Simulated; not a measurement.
Records of electronic-structure calculations.

## Ab initio melt-quench of Bi3.2O66.1Te30.6 (124 atoms)

The cell holds 124 atoms: 4 Bi, 82 O and 38 Te. Cell: a = 12.627 Å, b = 12.814 Å, c = 12.790 Å, α = 94.1°, β = 90.5°, γ = 91.1°. 124 atoms (4 Bi, 82 O, 38 Te) packed at random in a cube at 5.43 g/cm^3 and pushed apart as soft spheres, cations and anions kept from their own kind; a start for melting by ab initio MD, not an equilibrated structure. The density is a measured one.; then relaxed.

| Item | Value |
| --- | --- |
| method | Kohn-Sham DFT, PBE+D3(BJ), PAW (set soft_2, large core), plane waves (and 1 further level or step) |
| program | unnamed code |
| settings of one run | cutoff 420 eV, 1×1×1 k-mesh, Fermi-Dirac occupations, smearing width 0.05 eV, threads 32, repeats 1×1×1 |
| cost | 8 runs, 26 min in all on 1 × NVIDIA GB200 with 32 threads of Arm Neoverse V2, shared host (the runs of this entry) |
| notes | One k-point samples the zone, so gaps and level spacings can miss the band edges. The program’s warnings: datasets by core. The highest filled and lowest empty levels differ by 1.53 eV (at Γ alone); a semilocal functional narrows such gaps, while the missing spin–orbit coupling widens them for these heavy elements, so the errors pull opposite ways. In a disordered cell it changes from sample to sample, and tail or defect levels can set it. Only the Γ point is sampled, in a cell whose shortest periodic width is 13 Å. No spin–orbit coupling is included, so levels derived from the heavy atoms are approximate. |
| mean temperature, second half (liquid at 1350 K) | 1323 K |
| temperature swing, second half (liquid at 1350 K) | 61.07 K |
| mean pressure, second half (liquid at 1350 K) | 1.866 GPa |
| slope of the conserved energy against time, by least squares (liquid at 1350 K) | -0.4428 meV/atom/ps |
| mean temperature, second half (held at 300 K) | 300.6 K |
| temperature swing, second half (held at 300 K) | 19.4 K |
| slope of the conserved energy against time, by least squares (held at 300 K) | -0.0065 meV/atom/ps |
| energy change in the relaxation (cell and atoms relaxed) | -41.55 meV/atom |
| r.m.s. displacement (cell and atoms relaxed) | 0.342 Å |
| largest displacement (cell and atoms relaxed) | 0.888 Å |
| free energy per atom | -2290.0174 eV/atom |
| density | 5.63 g/cm³ |
| pressure | -0.006432 GPa |
| r.m.s. force component | 0.00811 eV/Å |
| spacing of highest filled and lowest empty level | 1.529 eV |
| wall time of the 8 DFT runs | 26 min |

Melting at 1800 K: by the end of the lags followed (0.43 ps), the least mobile element has a mean square displacement of 0.53 Å², too little over such short lags to show that the memory of the start is lost. Liquid at 1350 K: by the end of the lags followed (0.36 ps), the least mobile element has a mean square displacement of 0.61 Å², too little over such short lags to show that the memory of the start is lost.

[Hosts, paths, dates, database ids (printed as entryN), source tags and the programs' standing remarks are cut or masked in the printed files.]
